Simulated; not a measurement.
**Photoemission of amorphous Ga2O3**

Aim: make a small model of amorphous Ga2O3 and see how disorder spreads its core levels and valence spectrum.

Calculated with an electronic-structure code; DFT, LDA, plane-wave PAW, scalar-relativistic; PAW set soft_1.

## 1. The starting structure

The cell holds 30 atoms: 12 Ga and 18 O. Cell: a = 7.063 Å, b = 7.063 Å, c = 7.063 Å, α = 90.0°, β = 90.0°, γ = 90.0°. How the cell was made: glass; density 5.3 g/cm³; hottest run set to 3000 K; random start, relaxed, three short dynamics runs, relaxed.

## 2. Relaxing the atoms

Random starting positions are first pushed apart, with loose settings.

input.yaml reads:

```yaml
crystal:
  lattice:
    - [7.0631964472, 0.0, 0.0]
    - [0.0, 7.0631964472, 0.0]
    - [0.0, 0.0, 7.0631964472]
  atoms:
    - { symbol: Ga, position: [0.8050029237, 0.8079407897, 0.515325561] }
    - { symbol: Ga, position: [0.2858013801, 0.0539307024, 0.3833688808] }
    - { symbol: Ga, position: [0.9991761151, 0.6523691116, 0.2345102017] }
    - { symbol: Ga, position: [0.4349475522, 0.9741861933, 0.8976776081] }
    - { symbol: Ga, position: [0.8442310376, 0.3924046643, 0.4930230187] }
    - { symbol: Ga, position: [0.2355164573, 0.3197846543, 0.7998795261] }
    - { symbol: Ga, position: [0.5070681389, 0.5063850014, 0.2361941284] }
    - { symbol: Ga, position: [0.8449268015, 0.3678807389, 0.9510229812] }
    - { symbol: Ga, position: [0.2401353283, 0.74142167, 0.6743897149] }
    - { symbol: Ga, position: [0.801113833, 0.0190834612, 0.0678240445] }
    - { symbol: Ga, position: [0.5651734176, 0.5474640185, 0.7698555972] }
    - { symbol: Ga, position: [0.9729965958, 0.0806243457, 0.7063084554] }
    - { symbol: O, position: [0.718823339, 0.5971065132, 0.3369570859] }
    - { symbol: O, position: [0.0380170264, 0.1975728787, 0.3812242016] }
    - { symbol: O, position: [0.3633280378, 0.8951161575, 0.2053507223] }
    - { symbol: O, position: [0.0338551848, 0.6857001892, 0.9256126941] }
    - { symbol: O, position: [0.1295721015, 0.2721545654, 0.0353593394] }
    - { symbol: O, position: [0.1405524995, 0.4826688337, 0.3760793568] }
    - { symbol: O, position: [0.0340754988, 0.4487932632, 0.8125881683] }
    - { symbol: O, position: [0.1715811625, 0.8899760913, 0.9294988235] }
    - { symbol: O, position: [0.0986007832, 0.4716575563, 0.001607436] }
    - { symbol: O, position: [0.8306040747, 0.2517067669, 0.1665368184] }
    - { symbol: O, position: [0.9511316272, 0.8723567355, 0.2930066681] }
    - { symbol: O, position: [0.2473282811, 0.6332896657, 0.2272322644] }
    - { symbol: O, position: [0.4460242499, 0.4879070641, 0.5853394176] }
    - { symbol: O, position: [0.7363974962, 0.0805850361, 0.8129564403] }
    - { symbol: O, position: [0.7602094084, 0.1059483412, 0.6002895717] }
    - { symbol: O, position: [0.6204514296, 0.4324411539, 0.0102048563] }
    - { symbol: O, position: [0.9293688582, 0.8351667351, 0.7613743547] }
    - { symbol: O, position: [0.4877228547, 0.1880865051, 0.4494849805] }
kpoints:
  mp_grid: { grid: [1, 1, 1] }
scf:
  occupations: { method: fermi_dirac, width: 0.1 }
  n_extra_bands: 21
hamiltonian:
  xc: lda
  pseudopotentials: { kind: paw, paw: { folder: soft_1 }, xc_functional: pbe }
output:
  forces: true
basis:
  ecutwfc: 320
relax:
  f_tol: 0.2
  max_steps: 25
```

Command:

```sh
$ dft run input.yaml --threads 8 --pin off --max-ram 23552MiB --backend cpu --events-out ev --progress --plain --runs-dir out
```

Numbers of over 12 decimals in the logs are rounded to 6 here.

Output:

```text
Warning: basis.ecutwfc = 320 eV is below the records' recommended 420 eV, and the density's cutoff is lower with it unless basis.ecutrho_ratio is high enough to keep the records' density cutoff: compare with a run at a higher cutoff
scf.n_extra_bands = 21 over 132 filled bands (N_el = 264.0): the run solves 153 bands
Engine: dft, aarch64-unknown-linux-gnu
Pseudopotentials: kind: paw
Pseudopotential: Ga, paw, valence charge 13, recommended cutoff 420 eV (normal), soft_1/Ga.paw
Pseudopotential: O, paw, valence charge 6, recommended cutoff 420 eV (normal), soft_1/O.paw
Functional definition: SPW92
  exchange = slater_x
  correlation = pw_c
Crystal: 30 atoms, lattice volume = 352.374 Å³
Basis set: ecut = 320 eV, 4625 PW (Γ)
Bands: 153, of which v1, the nominal top of the filled ones, is band 132 counted from 1 (131 counted from 0)
Symmetry: 1 space group operations
Space group: P1 (ITA 1), of the structure as read, at distance tolerance 7.1e-5 Å
k-points: 1
Non-local potential: Ga, projectors of the file, l = 0: 2, l = 1: 2, l = 2: 3, l = 3: 1
Non-local potential: O, projectors of the file, l = 0: 2, l = 1: 2, l = 2: 1
PAW form: soft (Blöchl's): semilocal exchange-correlation on the pseudo side does not see the compensation charge
PAW frozen core: Ga, regenerated for the run's functional, and the local potential with it (the file was generated under x = pbe(κ = 0.804, μ = 0.219515), c = pbe(β = 0.066725))
PAW frozen core: O, regenerated for the run's functional, and the local potential with it (the file was generated under x = pbe(κ = 0.804, μ = 0.219515), c = pbe(β = 0.066725))
PAW one-centre angular grid: Ga, 590 points (default); XC on 64 Gauss nodes
PAW one-centre angular grid: O, 110 points (default); XC on 64 Gauss nodes
Initial density: superposition of atomic densities (chi_scale 0.1, normalization cell, long waves kept (reshape's long-wave potential 0.97 eV rms))
Initial wavefunctions: pseudopotential atomic-orbital guess
Functional: x = slater, c = lda
SCF iter   1: F=—  HF=-54464.709677 eV  |F-HF|=—  |Δ(HF+E_count)|=         —  Δρ=1.86e-1  dr2=2.72e2  ethr=3.10e-3  ⟨swp⟩=6.0  Hψ=531  notcnv=0
preconditioner: auto → LDOS  [metal: Δε(μ)=0.145 eV  Ē_g=15.791 eV  σ=0.100 eV  W_gap=0.35  n_scr=92 (ndim 8)  ℏωp=32.1 eV  f_vac=0.017  D(μ)=10.55/eV (n_scr^D=80)  β→1.0]
SCF iter   2: F=—  HF=-54454.798722 eV  |F-HF|=—  |Δ(HF+E_count)|=    9.91e0  Δρ=2.08e-1  dr2=2.06e2  ethr=3.10e-3  ⟨swp⟩=4.0  Hψ=611  notcnv=0  defer=6
SCF iter   3: F=—  HF=-54429.073503 eV  |F-HF|=—  |Δ(HF+E_count)|=    2.57e1  Δρ=5.79e-2  dr2=1.22e1  ethr=3.10e-3  ⟨swp⟩=5.0  Hψ=307  notcnv=0  defer=6
SCF iter   4: F=—  HF=-54427.666313 eV  |F-HF|=—  |Δ(HF+E_count)|=    1.41e0  Δρ=2.79e-2  dr2=2.98e0  ethr=3.10e-3  ⟨swp⟩=4.0  Hψ=246  notcnv=0  defer=6
[...]
relax step   5: F+E_penalty+E_count = -54454.76459314 eV  Δ(F+E_penalty+E_count) = -3.702e0 eV  max|allowed force component| = 2.408e0 eV/Å  Δτ_max = 0.1921 Å  (10 SCF iters, dr2 threshold 1.00e-4 eV, accepted)
relax step  10: F+E_penalty+E_count = -54469.84888271 eV  Δ(F+E_penalty+E_count) = -1.456e0 eV  max|allowed force component| = 1.831e0 eV/Å  Δτ_max = 0.1937 Å  (8 SCF iters, dr2 threshold 1.00e-4 eV, accepted)
relax step  15: F+E_penalty+E_count = -54474.34704748 eV  Δ(F+E_penalty+E_count) = -6.368e-1 eV  max|allowed force component| = 1.235e0 eV/Å  Δτ_max = 0.2000 Å  (7 SCF iters, dr2 threshold 1.00e-4 eV, accepted)
relax step  20: F+E_penalty+E_count = -54476.20973552 eV  Δ(F+E_penalty+E_count) = -4.115e-1 eV  max|allowed force component| = 1.242e0 eV/Å  Δτ_max = 0.2000 Å  (8 SCF iters, dr2 threshold 1.00e-4 eV, accepted)
relax step  25: F+E_penalty+E_count = -54477.33603653 eV  Δ(F+E_penalty+E_count) = -1.588e-1 eV  max|allowed force component| = 3.411e-1 eV/Å  Δτ_max = 0.2000 Å  (10 SCF iters, accepted)
Step failed. What follows is not a result of the run: it is the report of the last solve that finished, which converged after 10 SCF iterations.
Free energy (F): -54477.336037 eV
Harris-Foulkes:  -54477.336037 eV  (|F-HF|=2.73e-8)
Internal energy: -54477.336024 eV  (E = F + TS)
E sigma→0 (E₀):  -54477.336030 eV
Entropy (-TS):   -0.000013 eV (-0.000 meV/atom)
Fermi energy:    8.839911 eV
--- Per-component energies (eV) ---
  E_band       = -835.404659
  E_kinetic    = 4412.854897
  E_local      = -24960.587586  (includes V_loc(G=0)·N_el)
  E_nonlocal   = -78.049013
  E_hartree    = 13987.272969
  E_xc         = -2021.665407
  E_vxc        = -2306.104785  (∫ρ·V_xc dr)
  E_paw        = -25804.562957  (= ΣΔE_a)
  E_vpaw       = -5878.132281  (= ΣTr[D̂ρ^β])
  E_aug_tail   = 0.067315  (compensation charges beyond the density's cutoff)
  E_ewald      = -20035.152604
  E_core_change = 22.486363  (= ΣΔE_core)
  E_smearing   = -0.000013  (= −TS)
  E_closure    = -0.000000  (closes the sum)
  Σ components = -54477.336037   (vs F -54477.336037, Δ=0.00e0)
--- Forces (eV/Å), atoms counted from 1 ---
  atom   1  Ga    -0.34113546     0.04225982     0.18240897
  atom   2  Ga     0.11759067    -0.02035266    -0.13869806
  atom   3  Ga     0.13765523     0.09461931    -0.00516201
  atom   4  Ga    -0.08358376     0.12249768     0.01432082
  atom   5  Ga    -0.23574862     0.06549879     0.01066732
  atom   6  Ga    -0.13328786     0.17389088     0.10955400
  atom   7  Ga    -0.06999357     0.00911071     0.05334233
  atom   8  Ga     0.06483563     0.02886132    -0.03401386
[...]
atom  27  O     -0.01371834     0.00796150     0.09009329
  atom  28  O     -0.06849176     0.05056801     0.10223110
  atom  29  O      0.15428949    -0.03485013    -0.13312458
  atom  30  O      0.21777066    -0.05007140     0.01917425
  max |Σ_I F_I| component: 7.24e-5 eV/Å
End of that report.
Error: geometry relaxation did not converge after 25 steps: max|allowed force component| = 3.41e-1 eV/Å (threshold 2.0e-1). Raise `relax.max_steps` over both its present limit and 25, loosen `relax.f_tol`, or start from a geometry closer to equilibrium. Where this run's directory can be resumed (`checkpoint.write`), a resume goes on for up to `relax.max_steps` more
```

Run time: 21 s. Hardware: 8 threads of Arm Neoverse V1, shared host; peak memory 0.45 GiB.

No converged result was reached; the numbers in the log don't describe the system.

The program's message: “Error: geometry relaxation did not converge after 25 steps: max|allowed force component| = 3.41e-1 eV/Å (threshold 2.0e-1). Raise `relax.max_steps` over both its present limit and 25, loosen `relax.f_ …”

[end of part 1 of 7]

[Logs are printed without paths, hosts, clocks, repeated set-up lines and the standing remarks that a program may print on its own settings, such as how far it seeks lower states.]

[Hosts, paths, dates, database ids (printed as entryN), source tags and the programs' standing remarks are cut or masked in the printed files.]

[Maps of the electrostatic potential energy from the program leave out the sawtooth potential of an applied field or a dipole correction, so their vacuum need not be flat; work functions include it.]
